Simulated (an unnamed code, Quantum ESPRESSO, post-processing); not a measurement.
# H-GeGe-H chair, 1 layer in an electric field, part 5 of 6

How does H-GeGe-H chair, 1 layer respond to a gate-like field without added charge?

Quantum ESPRESSO 7.5; plane-wave DFT, PBE, GBRV ultrasoft pseudopotentials; geometry and cross-check by the unnamed code with PAW datasets.

So far. Step 11 (Ground state: field 0.4 V/Å): The dipole goes from 0.0000 to 0.1209 e Å, 0.3022 e Å per V/Å. Step 12 (Electrostatic potential): The slope in the vacuum is 0.400 eV/Å for an applied 0.40 V/Å, as it should be.

**13. Band structure: field 0.4 V/Å**

The input, f3.bands.in:

```
&control
  prefix = 'f3.bands'
  outdir = './out'
  pseudo_dir = './pseudo'
  calculation = 'bands'
  tefield = .true.
  dipfield = .true.
/
&system
  ibrav = 0
  nat = 4
  ntyp = 2
  ecutwfc = 40
  ecutrho = 200
  occupations = 'smearing'
  smearing = 'fd'
  degauss = 0.004
  edir = 3
  emaxpos = 0.97
  eopreg = 0.04
  eamp = 0.00777876
  nbnd = 21
/
&electrons
  conv_thr = 1e-07
  mixing_beta = 0.4
  electron_maxstep = 120
  mixing_mode = 'local-TF'
/
ATOMIC_SPECIES
  H   1.0080  h_pbe_v1.4.uspp.F.UPF
  Ge  72.6300  ge_pbe_v1.4.uspp.F.UPF
CELL_PARAMETERS angstrom
  4.07103439621326 0.00000000000000 0.00000000000000
  -2.03551719810663 3.52561920680093 -0.00000000000000
  0.00000000000000 0.00000000000000 20.82000000000000
ATOMIC_POSITIONS crystal
  H   0.666666666667 0.333333333333 0.407809736513
  Ge  0.666666666667 0.333333333333 0.482334949000
  Ge  0.333333333333 0.666666666667 0.517665050931
  H   0.333333333333 0.666666666667 0.592190263555
K_POINTS crystal_b
4
  0.0000000000 0.0000000000 0.0000000000 14
  0.5000000000 0.0000000000 0.0000000000 14
  0.3333333333 0.3333333333 0.0000000000 14
  0.0000000000 0.0000000000 0.0000000000 1
```

Launch:

```console
> cp -r out/f3.save out/f3.bands.save
> cp out/f3.xml out/f3.bands.xml
> OMP_NUM_THREADS=1 mpirun -n 4 pw.x -nk 4 -in f3.bands.in > f3.bands.out
```

Numbers of over 12 decimals in the logs are rounded to 6 here.

The log of the run:

```text
[banner, memory and clock lines left out]
Program PWSCF v.7.5 starts
[citation notice left out]

[...]
bravais-lattice index     =            0
     lattice parameter (alat)  =       7.6931  a.u.
     unit-cell volume          =    2016.5895 (a.u.)^3
     number of atoms/cell      =            4
     number of atomic types    =            2
     number of electrons       =        30.00
     number of Kohn-Sham states=           21
     kinetic-energy cutoff     =      40.0000  Ry
     charge density cutoff     =     200.0000  Ry
     Exchange-correlation=  SLA  PW   PBX  PBC
                           (   1   4   3   4   0   0   0)

[...]
PseudoPot. # 1 for H  read from file:
     ./pseudo/h_pbe_v1.4.uspp.F.UPF
     Pseudo is Ultrasoft, Zval =  1.0
     Generated by new atomic code, or converted to UPF format
     Using radial grid of  615 points,  2 beta functions with:
                l(1) =   0
                l(2) =   0
     Q(r) pseudized with  8 coefficients,  rinner =    0.700

     PseudoPot. # 2 for Ge read from file:
     ./pseudo/ge_pbe_v1.4.uspp.F.UPF
     Pseudo is Ultrasoft + core correction, Zval = 14.0
     Generated by new atomic code, or converted to UPF format
     Using radial grid of  873 points,  6 beta functions with:
                l(1) =   0
                l(2) =   0
                l(3) =   1
                l(4) =   1
                l(5) =   2
                l(6) =   2
     Q(r) pseudized with  8 coefficients,  rinner =    1.400   1.400   1.400
                                                       1.400   1.400

     atomic species   valence    mass     pseudopotential
     H                 1.00     1.00800     H ( 1.00)
     Ge               14.00    72.63000     Ge( 1.00)

     No symmetry found

[...]
number of k points=    43  Fermi-Dirac smearing, width (Ry)=  0.0040
[...]
Dense  grid:    96381 G-vectors     FFT dimensions: (  36,  36, 180)

     Smooth grid:    68955 G-vectors     FFT dimensions: (  32,  32, 160)

     The potential is recalculated from file :
     ./out/f3.bands.save/charge-density

     negative rho (up, down):  2.046E-04 0.000E+00

     Adding external electric field

     Computed dipole along edir(3) :
        Dipole                0.2284 Ry au,          0.5806 Debye
        Dipole field          0.0014 Ry au,

        E field amplitude [Ha a.u.]:  7.7788E-03
        Potential amp.        0.4801 Ry
        Total length         37.7703 bohr

     Starting wfcs are   20 randomized atomic wfcs +    1 random wfcs

     Band Structure Calculation
     Davidson diagonalization with overlap

     ethr =  3.33E-10,  avg # of iterations = 35.3

     End of band structure calculation

          k = 0.0000 0.0000 0.0000 (  8677 PWs)   bands (ev):

   -26.8172 -26.8172 -26.7527 -26.7527 -26.7412 -26.6768 -26.5871 -26.5871
   -26.5672 -26.5672 -13.8769  -9.0203  -5.2725  -2.8400  -2.8400  -1.8342
    -0.1012   0.7381   1.2947   1.2947   1.7138

          k = 0.0357 0.0206 0.0000 (  8663 PWs)   bands (ev):

   -26.8179 -26.8177 -26.7523 -26.7517 -26.7411 -26.6766 -26.5882 -26.5881
   -26.5664 -26.5662 -13.8640  -9.0213  -5.2734  -3.0892  -2.8700  -1.5931
    -0.0860   0.7465   1.2612   1.3457   1.7348

[...]
```

Band numbers count within the set of bands kept for display. The electronic bands at the labelled points (eV, zero at the highest filled level of the SCF mesh; v1 is the highest filled band, c1 the lowest empty one):

```csv
point,v4,v3,v2,v1,c1,c2,c3,c4
Γ,-6.18,-2.43,0.00,0.00,1.01,2.74,3.58,4.13
halfway,-6.42,-2.90,-2.48,-0.89,2.26,3.48,4.12,4.62
M,-7.65,-3.56,-2.74,-1.48,1.95,3.82,4.71,5.78
halfway,-7.80,-3.43,-2.80,-2.39,3.56,4.00,4.88,5.32
K,-8.34,-3.17,-3.07,-2.93,4.37,4.55,4.59,6.70
halfway,-6.56,-3.01,-2.58,-1.54,3.57,3.74,3.89,4.48
Γ,-6.18,-2.43,0.00,0.00,1.01,2.74,3.58,4.13
```

The electronic bands as a text plot (rows in eV, shown from -8.0 to 4.6 only):

```
    4.3 |+++++++++++++++            +++++++++++++++++++++++  ++++
    3.8 |++++++++++ +++ +++++++++++++            ++++++++++++++++
    3.2 |       ++++              +                   +++++
    2.7 |+++++++                ++                       ++++++++
    2.2 |    +++++++++++++++++++                           ++
    1.7 |  ++                                                +
    1.2 |++                                                   +++
    0.6 |
    0.1 |****                                                 ***
   -0.4 | *  ****                                        *******
   -0.9 |  **    ******                                 *    *
   -1.5 |    ***       *********                    ****   **
   -2.0 |       *               ***              ***     **
   -2.5 |************************  ***      *********************
   -3.0 |          **            *********************
   -3.6 |            *****************
   -4.1 |
   -4.6 |
   -5.1 |
   -5.6 |
   -6.2 |***********                                  ***********
   -6.7 |           ***                            ***
   -7.2 |              ****                    ****
   -7.7 |                  ***********      ***
         Γ                   M           K                      Γ
```

Upper empty bands that drop with the field can be states of the vacuum, held by the sawtooth; they depend on the cell's width.

Along this path the valence top lies at Γ and the conduction bottom at Γ.

**14. Density by pp.x**

The density shows how far the electrons spill into the vacuum.

The input, f0.rho.in:

```
&inputpp
  prefix = 'f0'
  outdir = './out'
  filplot = 'f0.rho.dat'
  plot_num = 0
/
```

Launch:

```console
> OMP_NUM_THREADS=1 mpirun -n 4 pp.x -in f0.rho.in > f0.rho.out
```

The log of the run:

```text
[banner, memory and clock lines left out]
Program POST-PROC v.7.5 starts

          URL

     ./out/f0.save/

     IMPORTANT: XC functional enforced from input :
     Exchange-correlation= PBE
                           (   1   4   3   4   0   0   0)
     Any further DFT definition will be discarded
     Please, verify this is what you really want

     negative rho (up, down):  2.064E-04 0.000E+00

     Adding external electric field

     Computed dipole along edir(3) :
        Dipole                0.0000 Ry au,          0.0000 Debye
        Dipole field          0.0000 Ry au,

        Potential amp.       -0.0000 Ry
        Total length         37.7703 bohr

     Calling punch_plot, plot_num =   0
     Writing data to file  f0.rho.dat
     Message from routine chdens:
     namelist plot not found or invalid, exiting
```

This step gave:

| Quantity | Value |
| --- | --- |
| electrons by integration | 30.00 e |

Mean over planes. The valence density, planar mean by z:

```csv
z (Å),"valence density, planar mean (e/Å³)"
6.0,7.1e-5
6.5,3.3e-4
7.0,0.00153
7.5,0.00702
8.0,0.0313
8.5,0.0941
9.0,0.109
9.5,0.243
10.0,1.39
10.5,1.01
11.0,0.927
11.5,0.156
12.0,0.103
12.5,0.0718
13.0,0.0186
13.5,0.00407
14.0,8.7e-4
14.5,1.9e-4
15.0,4.1e-5
```

Valence density in the ca plane at fractional y = 0.333, with atoms of H and Ge within 0.2 Å of it. It is the smooth field of the valence electrons, not physical close to the nuclei.

Ten steps, logarithmic in the rise over the least value, from '0' (0 e/Å³) to '9' (33 e/Å³), each cell a mean:
```
00000000000000000000000111110000000000000000
00000000000000000000111233210000000000000000
00000000000000000001222487310000000000000000
00000000000000000001332599410000000000000000
00000000000000000001222376310000000000000000
00000000000000000000011122110000000000000000
00000000000000000000000011110000000000000000
00000000000000000000000001100000000000000000
00000000000000000000000001100000000000000000
00000000000000000000000001100000000000000000
00000000000000000000000001100000000000000000
```
Columns run along c (16.0 Å, from fractional 0.06 to 0.83 of the cell), rows up along a (4.1 Å). Atoms in or near the plane, at fractional coordinates: H at (0.41, 0.67), Ge at (0.48, 0.67).

The density integrates to 30.000 electrons, as the 30 of the input ask.

**15. Valence density**

The input, f2.rho.in:

```
&inputpp
  prefix = 'f2'
  outdir = './out'
  filplot = 'f2.rho.dat'
  plot_num = 0
/
```

Launch:

```console
> OMP_NUM_THREADS=1 mpirun -n 4 pp.x -in f2.rho.in > f2.rho.out
```

**16. Charge moved by a field of 0.2 V/Å**

Read from the output:

| Quantity | Value |
| --- | --- |
| largest charge moved across a plane | 0.001138 e/Å² |
| dipole step | -0.7608 eV |

The planar mean by z:

```csv
z (Å),planar mean (e/Å³)
3.5,3.1e-8
4.0,1.0e-7
4.5,3.4e-7
5.0,1.1e-6
5.5,3.8e-6
6.0,1.2e-5
6.5,3.7e-5
7.0,1.1e-4
7.5,2.7e-4
8.0,5.4e-4
8.5,5.4e-4
9.0,9.9e-5
9.5,2.6e-4
10.0,4.1e-4
10.5,-1.0e-4
11.0,-4.5e-4
11.5,-1.2e-4
12.0,-2.4e-4
12.5,-6.3e-4
13.0,-4.3e-4
13.5,-1.9e-4
14.0,-6.6e-5
14.5,-2.2e-5
15.0,-6.6e-6
15.5,-1.9e-6
16.0,-5.2e-7
16.5,-1.5e-7
17.0,-4.0e-8
```

The running integral, electrons below z by z:

```csv
z (Å),"running integral, electrons below z (e/Å²)"
4,5.0e-8
5,5.5e-7
6,5.9e-6
7,5.6e-5
8,3.7e-4
9,7.9e-4
10,0.00107
11,9.4e-4
12,7.4e-4
13,2.1e-4
14,2.5e-5
15,2.3e-6
16,1.7e-7
17,1.3e-8
```

**17. Polarisability from the dipole between 0 and 0.1 V/A**

Numbers from this step:

```
change of slope in the vacuum : 0.10000 eV/Å
polarisability a cell         : 4.344 Å³
sheet polarisability 4πα/A    : 3.803 Å
```

Change of the potential energy, second field less first against z:

```csv
z (Å),"change of the potential energy, second field less first (eV)"
0.0,-0.425
0.5,-0.800
1.0,-0.750
1.5,-0.700
2.0,-0.650
2.5,-0.600
3.0,-0.550
3.5,-0.500
4.0,-0.450
4.5,-0.400
5.0,-0.350
5.5,-0.300
6.0,-0.250
6.5,-0.201
7.0,-0.152
7.5,-0.106
8.0,-0.0659
8.5,-0.0378
9.0,-0.0208
9.5,-0.00737
10.0,7.3e-5
10.5,-2.6e-4
11.0,0.00153
11.5,0.0121
12.0,0.0265
12.5,0.0468
13.0,0.0801
13.5,0.123
14.0,0.171
14.5,0.220
15.0,0.270
15.5,0.320
16.0,0.370
16.5,0.419
17.0,0.469
17.5,0.519
18.0,0.569
18.5,0.619
19.0,0.669
19.5,0.719
20.0,0.769
20.5,0.197
```

**18. Dipole against field**

Dipole along the normal, dipole moment against applied field:

```csv
applied field (V/Å),"dipole along the normal, dipole moment (e·Å)"
0.000,0
0.100,0.0302
0.200,0.0604
0.400,0.121
```

**19. Cross-check with the unnamed code: field 0.1 V/Å**

A second code with its own PAW datasets, on the same atoms.

Level of this step: plane-wave DFT, PBE, unnamed-code PAW (unnamed code).

The input, input.yaml:

```yaml
crystal:
  lattice:
    - [4.0710343962, 0.0, 0.0]
    - [-2.0355171981, 3.5256192068, 0.0]
    - [0.0, 0.0, 20.82]
  atoms:
    - { symbol: H, position: [0.6666666667, 0.3333333333, 0.4078097365] }
    - { symbol: Ge, position: [0.6666666667, 0.3333333333, 0.482334949] }
    - { symbol: Ge, position: [0.3333333333, 0.6666666667, 0.5176650509] }
    - { symbol: H, position: [0.3333333333, 0.6666666667, 0.5921902636] }
kpoints:
  mp_grid: { grid: [12, 12, 1] }
hamiltonian:
  xc: pbe
scf:
  occupations: { method: fermi_dirac, width: 0.054 }
  convergence: { dr2_threshold: 1.0e-09 }
efield:
  axis: 3
  dipole_correction: true
  ramp_position: 0.97
  ramp_width: 0.04
  amplitude: 0.1
output:
  write_potential: true
  write_density: true
  volumetric_format: npy
```

Launch:

```console
> dft run input.yaml --threads 4 --pin off --max-ram 8192MiB --backend cpu --events-out ev --progress --plain --runs-dir out
```

The log of the run:

```text
[...]
Crystal: 4 atoms, lattice volume = 298.828 Å³
Basis set: ecut = 420 eV, 5841 PW (Γ)
Bands: 19, of which v1, the nominal top of the filled ones, is band 15 counted from 1 (14 counted from 0)
Symmetry: 6 space group operations
k-points: 19 of 144 (time reversal used)
[...]
SCF iter   1: F=—  HF=-8621.846882 eV  |F-HF|=—  |Δ(HF+E_count)|=         —  Δρ=2.63e-2  dr2=1.80e0  ethr=3.10e-3  p=0.034 e·Å  D=2.07e-2 V/Å  ΔV_dip=-0.43 eV  dr2_dipole=5.21e-5  V_vac-E_F(+/−)=6.72/5.32 eV  ⟨swp⟩=6.9  Hψ=1961  notcnv=0
[...]
SCF iter  10: F=-8621.312292 eV  HF=-8621.312292 eV  |F-HF|=3.86e-10  |Δ(HF+E_count)|=   1.37e-9  Δρ=3.31e-7  dr2=3.23e-10  ethr=3.33e-12  p=0.030 e·Å  D=1.83e-2 V/Å  ΔV_dip=-0.38 eV  dr2_dipole=4.05e-13  V_vac-E_F(+/−)=5.14/3.68 eV  ⟨swp⟩=4.7  Hψ=1303  notcnv=0
SCF 1 converged in 10 iterations: F = -8621.312292 eV  dr2 = 3.23e-10
[...]
SCF converged after 10 iterations
Free energy (F): -8621.312292 eV
[...]
Internal energy: -8621.312290 eV  (E = F + TS)
E sigma→0 (E₀):  -8621.312291 eV
Entropy (-TS):   -0.000002 eV (-0.001 meV/atom)
Fermi energy:    -2.337292 eV
Dipole field:    D = 0.018292 V/Å  (p = 0.030208 e·Å, saw-weighted, corrected)
Work function:   not extracted (applied field tilts the vacuum); planar V_es + V_field profile in the machine report
[...]
--- Band table (eV; the first three rows and the last of 19) ---
  k-point 0: bands = [... 11 lower, -9.0416, -5.2970, -2.8638, -2.8638, -1.8570, 0.9440, 1.2686, 1.2686]
  k-point 1: bands = [... 11 lower, -9.0486, -5.3023, -3.7444, -3.0170, -1.0427, 0.9825, 1.1163, 1.5344]
  k-point 2: bands = [... 11 lower, -9.0988, -5.3310, -4.8519, -3.3696, -0.4756, 1.1359, 1.3318, 2.0056]
  k-point 18: bands = [... 11 lower, -11.2260, -6.0339, -5.8818, -5.8486, 1.5164, 1.7141, 1.7249, 3.8733]
```

Elapsed: 4.3 s, on 4 threads; peak memory 0.49 GiB.

This step gave:

| Quantity | Value |
| --- | --- |
| free energy | -8621.3123 eV |
| Fermi energy | -2.337 eV |
| gap by band count | 1.007 eV |
| dipole along the normal | 0.03021 e·Å |

At 0.1 V/Å the unnamed code's dipole is 0.0302 e Å against 0.0302 from pw.x.

**20. The same in the unnamed code: field -0.1 V/Å**

input.yaml is the input of step 19 with these lines changed:

```diff
@@ -22,3 +22,3 @@
   ramp_width: 0.04
-  amplitude: 0.1
+  amplitude: -0.1
 output:
```

The log of the run:

```text
[...]
Crystal: 4 atoms, lattice volume = 298.828 Å³
Basis set: ecut = 420 eV, 5841 PW (Γ)
Bands: 19, of which v1, the nominal top of the filled ones, is band 15 counted from 1 (14 counted from 0)
Symmetry: 6 space group operations
k-points: 19 of 144 (time reversal used)
[...]
--- Band table (eV; the first three rows and the last of 19) ---
  k-point 0: bands = [... 11 lower, -9.0756, -5.3311, -2.8978, -2.8978, -1.8910, 0.9104, 1.2346, 1.2346]
  k-point 1: bands = [... 11 lower, -9.0826, -5.3363, -3.7785, -3.0510, -1.0768, 0.9488, 1.0823, 1.5004]
  k-point 2: bands = [... 11 lower, -9.1328, -5.3650, -4.8859, -3.4036, -0.5097, 1.1021, 1.2979, 1.9881]
  k-point 18: bands = [... 11 lower, -11.2601, -6.0679, -5.9158, -5.8826, 1.4823, 1.6801, 1.6909, 3.8393]
[key lines of the parts left out:]
SCF converged after 10 iterations
Free energy (F): -8621.312292 eV
Fermi energy:    -2.371315 eV
Dipole field:    D = -0.018291 V/Å  (p = -0.030207 e·Å, saw-weighted, corrected)
```

Run time: 4.2 s. Hardware: 4 threads; peak memory 0.48 GiB; 15 s of CPU time.

This step gave:

```
Fermi energy            : -2.371 eV
dipole along the normal : -0.03021 e·Å
```

**21. Dipole against field, the unnamed code**

The dipole along the normal, dipole moment by applied field:

```csv
applied field (V/Å),"dipole along the normal, dipole moment (e·Å)"
-0.1000,-0.0302
0.0000,-5.7e-6
0.1000,0.0302
```

(Continued in part 6 of 6.)

[Logs are printed without paths, hosts, clocks, repeated set-up lines and the standing remarks that a program may print on its own settings, such as how far it seeks lower states.]

[Hosts, paths, dates, database ids (printed as entryN), source tags and the programs' standing remarks are cut or masked in the printed files.]

[Maps of the electrostatic potential energy from the unnamed code leave out the sawtooth potential of an applied field or a dipole correction, so their vacuum need not be flat; planar profiles and work functions include it.]
